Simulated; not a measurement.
# Br on Ag(111), bridge start, 2x2 cell: photoemission fingerprints, part 3 of 4

Aim: how the adsorbate changes the work function, the valence spectrum and the core levels in Br on Ag(111), bridge start, 2x2 cell.

DFT, PBE, plane-wave PAW, scalar-relativistic; PAW set soft_1 (the session's first sound run).

So far, work function, upper face (eV): step 2 (the clean face) 4.49; step 3 (relaxing the atoms) 5.36.

## (4) Bands by layer (continued)

Share of each shell in the spectrum's area (%), by photon energy:

```csv
shell,21.2 eV,60 eV,600 eV,1486.7 eV,8047.8 eV
Br 4s,0.0,0.4,0.8,1.2,8.3
Br 4p,29.6,0.3,1.7,2.1,4.1
Ag 5s,0.1,0.2,0.9,1.6,15.4
Ag 4d,70.1,99.1,96.5,95.0,72.0
```

Cross sections used, in Mb an electron:

```csv
shell,21.2 eV,60 eV,600 eV,1486.7 eV,8047.8 eV
Br 4s,-,0.093,0.0060,0.0013,3.9e-5
Br 4p,3.2,0.057,0.0050,8.7e-4,9.9e-6
Ag 5s,0.011,0.021,0.0013,2.7e-4,1.0e-5
Ag 4d,1.9,1.5,0.018,0.0021,8.3e-6
```

Regions along c: top from 13.7 to 20.8 Å, middle from 10.5 to 13.7 Å, bottom from 3.5 to 10.5 Å.

The largest force component on a free atom is 0.014 eV/Å, so the atoms are at rest for these settings too. At the Fermi level the DOS is 4.54 states/eV a cell.

## (5) With spin–orbit coupling

This step: DFT, PBE, plane-wave PAW, with spin-orbit coupling; PAW set soft_1.

Spin–orbit coupling splits and shifts levels of heavy atoms, so the bands are solved again with spinors.

Contents of input.yaml:

```yaml
crystal:
  lattice:
    - [5.8689862838, 0.0, 0.0]
    - [2.9344931419, 5.0826912163, 0.0]
    - [0.0, 0.0, 24.2380108514]
  atoms:
    - { symbol: Br, position: [0.1680092545, 0.1638397868, 0.6937300661] }
    - { symbol: Ag, position: [-0.0009092035, -0.00649237, 0.6047199888] }
    - { symbol: Ag, position: [0.5072940193, -0.0065045181, 0.6047093265] }
    - { symbol: Ag, position: [-0.0010532193, 0.5020011157, 0.6043857964] }
    - { symbol: Ag, position: [0.5019846446, 0.4959189669, 0.6002669733] }
    - { symbol: Ag, position: [0.8366426536, 0.3299166181, 0.505393159] }
    - { symbol: Ag, position: [0.3333681196, 0.3299196003, 0.50539473] }
    - { symbol: Ag, position: [0.8342658916, 0.8314066265, 0.5081637449] }
    - { symbol: Ag, position: [0.3333660111, 0.8331926767, 0.5054924238] }
    - { symbol: Ag, position: [0.166666667, 0.166666667, 0.408284478] }
    - { symbol: Ag, position: [0.666666667, 0.166666667, 0.408284478] }
    - { symbol: Ag, position: [0.166666667, 0.666666667, 0.408284478] }
    - { symbol: Ag, position: [0.666666667, 0.666666667, 0.408284478] }
    - { symbol: Ag, position: [0.0, 0.0, 0.309431333] }
    - { symbol: Ag, position: [0.5, 0.0, 0.309431333] }
    - { symbol: Ag, position: [0.0, 0.5, 0.309431333] }
    - { symbol: Ag, position: [0.5, 0.5, 0.309431333] }
kpoints:
  mp_grid: { grid: [6, 6, 1] }
  band_path:
    path:
      - [0.6666666666667, 0.3333333333333, 0.0]
      - [0.0, 0.0, 0.0]
      - [0.5, 0.0, 0.0]
      - [0.6666666666667, 0.3333333333333, 0.0]
    npoints: 20
scf:
  occupations: { method: fermi_dirac, width: 0.05 }
  n_extra_bands: 40
hamiltonian:
  xc: pbe
  pseudopotentials: { kind: paw_fr, paw: { folder: soft_1 } }
output:
  forces: true
  write_potential: true
  volumetric_format: []
  fatbands: true
efield:
  axis: 3
  dipole_correction: true
magnetization:
  noncollinear: true
  spin_orbit: true
```

The run is started by

```sh
> dft run input.yaml --threads 8 --pin off --max-ram 40960MiB --backend cuda --events-out ev --progress --plain --runs-dir out
```

Numbers of over 12 decimals in the logs are rounded to 6 here.

Log:

```text
[...]
non-collinear run that drives no moment, with spin-orbit: no starting moment large enough to seed its density (crystal.atoms[].spin), no starting occupations that ask for one, no magnetisation constraint and no magnetic field, so the semilocal B_xc is pinned to zero
[...]
Crystal: 17 atoms, lattice volume = 723.026 Å³
Basis set: ecut = 420 eV, 14037 PW (Γ), exchange–correlation on 80×80×360 points (8 copies of the dense FFT grid, shifted against one another)
Bands: 351, of which v1, the nominal top of the filled ones, is band 311 counted from 1 (310 counted from 0)
Symmetry: 1 space group operations + 1 with time reversal
[...]
k-points: 20 of 36 (time reversal used)
Projection manifold: j_resolved (fully-relativistic pseudo-atomic orbitals)
[...]
SCF iter   1: F=—  HF=-124273.053949 eV  |F-HF|=—  |Δ(HF+E_count)|=         —  Δρ=3.94e-2  dr2=1.35e1  dr2_m=0.00e0 (ungated)  ethr=3.10e-3  |M|=0.00e0 ∫|m|=0.00e0 μB  |m|>n=0.0e0 m-floor=0.0e0 τ_xc=0.0e0  β_m=1.00  p=0.000 e·Å  D=1.37e-7 V/Å  ΔV_dip=-0.00 eV  dr2_dipole=4.62e-1  V_vac-E_F(+/−)=4.74/4.74 eV  ⟨swp⟩=7.6  Hψ=35069  notcnv=0  defer=458
[...]
spin=Noncollinear: LDOS preconditioning applied to the charge; magnetization (m_x, m_y, m_z) channels mix plain (no charge-response kernel on spin).
SCF iter   2: F=—  HF=-124273.920507 eV  |F-HF|=—  |Δ(HF+E_count)|=   8.67e-1  Δρ=5.14e-2  dr2=1.52e1  dr2_m=0.00e0 (ungated)  ethr=3.10e-3  |M|=0.00e0 ∫|m|=0.00e0 μB  |m|>n=0.0e0 m-floor=0.0e0 τ_xc=0.0e0  β_m=0.65  p=-0.134 e·Å  D=-3.35e-2 V/Å  ΔV_dip=0.81 eV  dr2_dipole=4.54e-2  V_vac-E_F(+/−)=5.39/4.58 eV  ⟨swp⟩=2.8  Hψ=15257  notcnv=0  defer=552
SCF iter   3: F=—  HF=-124269.464403 eV  |F-HF|=—  |Δ(HF+E_count)|=    4.46e0  Δρ=3.97e-3  dr2=6.31e-2  dr2_m=0.00e0 (ungated)  ethr=3.10e-3  |M|=0.00e0 ∫|m|=0.00e0 μB  |m|>n=0.0e0 m-floor=0.0e0 τ_xc=0.0e0  β_m=0.78  p=-0.120 e·Å  D=-2.99e-2 V/Å  ΔV_dip=0.73 eV  dr2_dipole=1.48e-3  V_vac-E_F(+/−)=5.29/4.57 eV  ⟨swp⟩=2.2  Hψ=13078  notcnv=0  defer=562
[...]
SCF 1 converged in 10 iterations: F = -124269.512957 eV  dr2 = 9.80e-8
[...]
SCF converged after 10 iterations
[...]
```

It took 28 s on 1 × NVIDIA GB200 with 8 threads of Arm Neoverse V2, shared host; peak memory 16 GiB.

Numbers from this step:

```yaml
free_energy: -124269.5130 eV
energy_at_zero_smearing: -124269.4924 eV
smearing_term_ts: 0.04108 eV
fermi_energy: 3.811 eV
work_function_upper_face: 5.352 eV
work_function_lower_face: 4.477 eV
```

The electronic bands at the labelled points (eV, zero at the Fermi level; # counts the bands kept):

```csv
point,#91,#92,#93,#94,#95,#96,#97,#98
K,-0.56,-0.54,-0.53,-0.50,-0.04,-0.03,1.60,1.62
halfway,-0.73,-0.69,0.27,0.27,0.62,0.63,0.92,0.96
Γ,0.23,0.23,0.69,0.69,0.93,0.93,0.93,0.93
halfway,-0.17,-0.17,0.11,0.11,0.45,0.46,0.58,0.59
M,-0.30,-0.30,-0.24,-0.24,0.54,0.54,0.55,0.55
halfway,-0.85,-0.84,-0.47,-0.46,0.61,0.65,1.31,1.31
K,-0.56,-0.54,-0.53,-0.50,-0.04,-0.03,1.60,1.62
```

Of the projections kept (adsorbate, layer 1, layer 2, layer 3, remaining atoms, not projected), the largest for each band there; the rest of the weight can lie on other orbitals:

```csv
point,#91,#92,#93,#94,#95,#96,#97,#98
K,remaining atoms 0.30,layer 1 0.29,remaining atoms 0.29,layer 1 0.28,layer 1 0.24,layer 1 0.24,layer 2 0.27,layer 2 0.27
Γ,not projected 0.82,not projected 0.82,not projected 0.76,not projected 0.76,not projected 0.47,not projected 0.47,not projected 0.48,not projected 0.48
M,layer 3 0.35,layer 3 0.35,layer 3 0.38,layer 3 0.38,remaining atoms 0.31,remaining atoms 0.31,remaining atoms 0.29,remaining atoms 0.29
K,remaining atoms 0.30,layer 1 0.29,remaining atoms 0.29,layer 1 0.28,layer 1 0.24,layer 1 0.24,layer 2 0.27,layer 2 0.27
```

The two runs compared:

```csv
quantity,this run,base run,difference
"work function, upper face (eV)",5.3517,5.3613,-0.00960
"work function, lower face (eV)",4.477,4.4722,0.00480
```

Of the bands kept, 10 cross the Fermi level on this path (spinor bands, one electron each).

## (6) Z+1 stand-in on atom 3

This step: DFT, PBE, plane-wave PAW, scalar-relativistic; PAW set soft_1.

System of this step: CdAg15Br. The cell holds 17 atoms: 1 Br, 15 Ag and 1 Cd. Its edges and angles: a = 5.869 Å, b = 5.869 Å, c = 24.238 Å, α = 90.0°, β = 90.0°, γ = 60.0°. It derives from Ag. Regions: ad, 1 atom (1 Br); L1, 4 atoms (3 Ag and 1 Cd); L2, 4 atoms (4 Ag); L3, 4 atoms (4 Ag); rest, 4 atoms (4 Ag). Vacuum lies along c.

An atom with a screened core hole acts much like the next element, so total energies with that element on different sites give core-level shifts.

Edit input.yaml of step 5 so:

```diff
@@ -8,3 +8,3 @@
     - { symbol: Ag, position: [-0.0009092035, -0.00649237, 0.6047199888] }
-    - { symbol: Ag, position: [0.5072940193, -0.0065045181, 0.6047093265] }
+    - { symbol: Cd, position: [0.5072940193, -0.0065045181, 0.6047093265] }
     - { symbol: Ag, position: [-0.0010532193, 0.5020011157, 0.6043857964] }
@@ -25,15 +25,8 @@
   mp_grid: { grid: [6, 6, 1] }
-  band_path:
-    path:
-      - [0.6666666666667, 0.3333333333333, 0.0]
-      - [0.0, 0.0, 0.0]
-      - [0.5, 0.0, 0.0]
-      - [0.6666666666667, 0.3333333333333, 0.0]
-    npoints: 20
 scf:
   occupations: { method: fermi_dirac, width: 0.05 }
-  n_extra_bands: 40
+  n_extra_bands: 16
 hamiltonian:
   xc: pbe
-  pseudopotentials: { kind: paw_fr, paw: { folder: soft_1 } }
+  pseudopotentials: { kind: paw, paw: { folder: soft_1 } }
 output:
@@ -42,3 +35,2 @@
   volumetric_format: []
-  fatbands: true
 efield:
@@ -46,4 +38 @@
   dipole_correction: true
-magnetization:
-  noncollinear: true
-  spin_orbit: true
```

Log:

```text
[...]
Crystal: 17 atoms, lattice volume = 723.026 Å³
Basis set: ecut = 420 eV, 14037 PW (Γ), exchange–correlation on 80×80×360 points (8 copies of the dense FFT grid, shifted against one another)
Bands: 172, of which v1, the nominal top of the filled ones, is band 156 counted from 1 (155 counted from 0)
Symmetry: 1 space group operations
[...]
k-points: 20 of 36 (time reversal used)
[...]
SCF iter   1: F=—  HF=-124899.144012 eV  |F-HF|=—  |Δ(HF+E_count)|=         —  Δρ=3.83e-2  dr2=1.28e1  ethr=3.10e-3  p=0.000 e·Å  D=1.41e-7 V/Å  ΔV_dip=-0.00 eV  dr2_dipole=3.87e-2  V_vac-E_F(+/−)=4.51/4.51 eV  ⟨swp⟩=6.5  Hψ=13599  notcnv=0  defer=11
[...]
SCF iter   5: F=—  HF=-124895.756533 eV  |F-HF|=—  |Δ(HF+E_count)|=   2.90e-3  Δρ=4.83e-4  dr2=2.33e-3  ethr=8.75e-6  p=-0.102 e·Å  D=-2.56e-2 V/Å  ΔV_dip=0.62 eV  dr2_dipole=5.55e-4  V_vac-E_F(+/−)=5.07/4.45 eV  ⟨swp⟩=3.0  Hψ=6273  notcnv=0  defer=133
[...]
SCF 1 converged in 10 iterations: F = -124895.760142 eV  dr2 = 5.76e-8
[...]
SCF converged after 10 iterations
[...]
```

Wall time 3 s (1 × NVIDIA GB200 with 8 threads); peak memory 1.6 GiB; 9.3 s of CPU time.

This step gave:

| Item | Value |
| --- | --- |
| free energy | -124895.7601 eV |
| energy at zero smearing | -124895.7438 eV |
| smearing term TS | 0.03264 eV |
| Fermi energy | 4.028 eV |

## (7) Z+1 stand-in on atom 4

System of this step: CdAg15Br. The cell holds 17 atoms: 1 Br, 15 Ag and 1 Cd. Cell: a = 5.869 Å, b = 5.869 Å, c = 24.238 Å, α = 90.0°, β = 90.0°, γ = 60.0°. It derives from Ag. Regions: ad, 1 atom (1 Br); L1, 4 atoms (3 Ag and 1 Cd); L2, 4 atoms (4 Ag); L3, 4 atoms (4 Ag); rest, 4 atoms (4 Ag). Vacuum lies along c.

The same swap on atom 4.

Edit input.yaml of step 6 so:

```diff
@@ -8,4 +8,4 @@
     - { symbol: Ag, position: [-0.0009092035, -0.00649237, 0.6047199888] }
-    - { symbol: Cd, position: [0.5072940193, -0.0065045181, 0.6047093265] }
-    - { symbol: Ag, position: [-0.0010532193, 0.5020011157, 0.6043857964] }
+    - { symbol: Ag, position: [0.5072940193, -0.0065045181, 0.6047093265] }
+    - { symbol: Cd, position: [-0.0010532193, 0.5020011157, 0.6043857964] }
     - { symbol: Ag, position: [0.5019846446, 0.4959189669, 0.6002669733] }
```

Log:

```text
[...]
Crystal: 17 atoms, lattice volume = 723.026 Å³
Basis set: ecut = 420 eV, 14037 PW (Γ), exchange–correlation on 80×80×360 points (8 copies of the dense FFT grid, shifted against one another)
Bands: 172, of which v1, the nominal top of the filled ones, is band 156 counted from 1 (155 counted from 0)
Symmetry: 1 space group operations
[...]
k-points: 20 of 36 (time reversal used)
[...]
SCF iter   1: F=—  HF=-124899.143828 eV  |F-HF|=—  |Δ(HF+E_count)|=         —  Δρ=3.83e-2  dr2=1.28e1  ethr=3.10e-3  p=0.000 e·Å  D=1.48e-7 V/Å  ΔV_dip=-0.00 eV  dr2_dipole=3.93e-2  V_vac-E_F(+/−)=4.51/4.51 eV  ⟨swp⟩=6.5  Hψ=13596  notcnv=0  defer=11
[...]
SCF iter   5: F=—  HF=-124895.754775 eV  |F-HF|=—  |Δ(HF+E_count)|=   2.88e-3  Δρ=4.83e-4  dr2=2.32e-3  ethr=8.76e-6  p=-0.103 e·Å  D=-2.57e-2 V/Å  ΔV_dip=0.62 eV  dr2_dipole=5.49e-4  V_vac-E_F(+/−)=5.07/4.45 eV  ⟨swp⟩=3.0  Hψ=6269  notcnv=0  defer=133
[...]
SCF 1 converged in 10 iterations: F = -124895.759123 eV  dr2 = 5.82e-8
[...]
SCF converged after 10 iterations
[...]
```

It took 3.6 s on 1 × NVIDIA GB200 with 8 threads; peak memory 1.6 GiB.

Numbers from this step:

```
free energy             : -124895.7591 eV
energy at zero smearing : -124895.7428 eV
```

## (8) Z+1 stand-in on atom 10

System of this step: CdAg15Br. The cell holds 17 atoms: 1 Br, 15 Ag and 1 Cd. Its edges and angles: a = 5.869 Å, b = 5.869 Å, c = 24.238 Å, α = 90.0°, β = 90.0°, γ = 60.0°. It derives from Ag. Regions: ad, 1 atom (1 Br); L1, 4 atoms (4 Ag); L2, 4 atoms (4 Ag); L3, 4 atoms (1 Cd and 3 Ag); rest, 4 atoms (4 Ag). Vacuum lies along c.

The same swap on atom 10.

Edit input.yaml of step 7 so:

```diff
@@ -9,3 +9,3 @@
     - { symbol: Ag, position: [0.5072940193, -0.0065045181, 0.6047093265] }
-    - { symbol: Cd, position: [-0.0010532193, 0.5020011157, 0.6043857964] }
+    - { symbol: Ag, position: [-0.0010532193, 0.5020011157, 0.6043857964] }
     - { symbol: Ag, position: [0.5019846446, 0.4959189669, 0.6002669733] }
@@ -15,3 +15,3 @@
     - { symbol: Ag, position: [0.3333660111, 0.8331926767, 0.5054924238] }
-    - { symbol: Ag, position: [0.166666667, 0.166666667, 0.408284478] }
+    - { symbol: Cd, position: [0.166666667, 0.166666667, 0.408284478] }
     - { symbol: Ag, position: [0.666666667, 0.166666667, 0.408284478] }
```

Log:

```text
[...]
Crystal: 17 atoms, lattice volume = 723.026 Å³
Basis set: ecut = 420 eV, 14037 PW (Γ), exchange–correlation on 80×80×360 points (8 copies of the dense FFT grid, shifted against one another)
Bands: 172, of which v1, the nominal top of the filled ones, is band 156 counted from 1 (155 counted from 0)
Symmetry: 1 space group operations
[...]
k-points: 20 of 36 (time reversal used)
[...]
SCF iter   1: F=—  HF=-124899.104828 eV  |F-HF|=—  |Δ(HF+E_count)|=         —  Δρ=3.83e-2  dr2=1.28e1  ethr=3.10e-3  p=0.000 e·Å  D=1.25e-7 V/Å  ΔV_dip=-0.00 eV  dr2_dipole=4.53e-1  V_vac-E_F(+/−)=4.52/4.52 eV  ⟨swp⟩=6.5  Hψ=13621  notcnv=0  defer=9
[...]
SCF iter   5: F=—  HF=-124895.744408 eV  |F-HF|=—  |Δ(HF+E_count)|=   2.83e-3  Δρ=5.23e-4  dr2=2.49e-3  ethr=9.50e-6  p=-0.133 e·Å  D=-3.34e-2 V/Å  ΔV_dip=0.81 eV  dr2_dipole=5.03e-4  V_vac-E_F(+/−)=5.28/4.47 eV  ⟨swp⟩=2.7  Hψ=6229  notcnv=0  defer=142
[...]
SCF 1 converged in 11 iterations: F = -124895.748201 eV  dr2 = 1.46e-8
[...]
SCF converged after 11 iterations
[...]
```

Wall time 3.7 s (1 × NVIDIA GB200 with 8 threads); peak memory 1.5 GiB.

Numbers from this step:

```yaml
free_energy: -124895.7482 eV
energy_at_zero_smearing: -124895.7344 eV
smearing_term_ts: 0.02766 eV
fermi_energy: 3.952 eV
```

## (9) Shifts from the Z+1 runs

An atom with a screened core hole acts like the next element, so the difference of two such total energies is the shift between the two sites; positive is more bound. Shifts count from the last listed atom of each element.

```csv
atom,region,replaced by,shell meant,free energy (eV),shift (eV)
Ag3,layer 1,Cd,3d,-124895.760,-0.01
Ag4,layer 1,Cd,3d,-124895.759,-0.01
Ag10,layer 3,Cd,3d,-124895.748,+0.00
```

The stand-in's nearest image is 5.9 Å away. The method gives no absolute levels and the same shift for every shell of an atom.

(Continued in part 4 of 4.)

[Logs are printed without paths, hosts, clocks, repeated set-up lines and the standing remarks that a program may print on its own settings, such as how far it seeks lower states.]

[Hosts, paths, dates, database ids (printed as entryN), source tags and the programs' standing remarks are cut or masked in the printed files.]

[Maps of the electrostatic potential energy from the program leave out the sawtooth potential of an applied field or a dipole correction, so their vacuum need not be flat; work functions include it.]
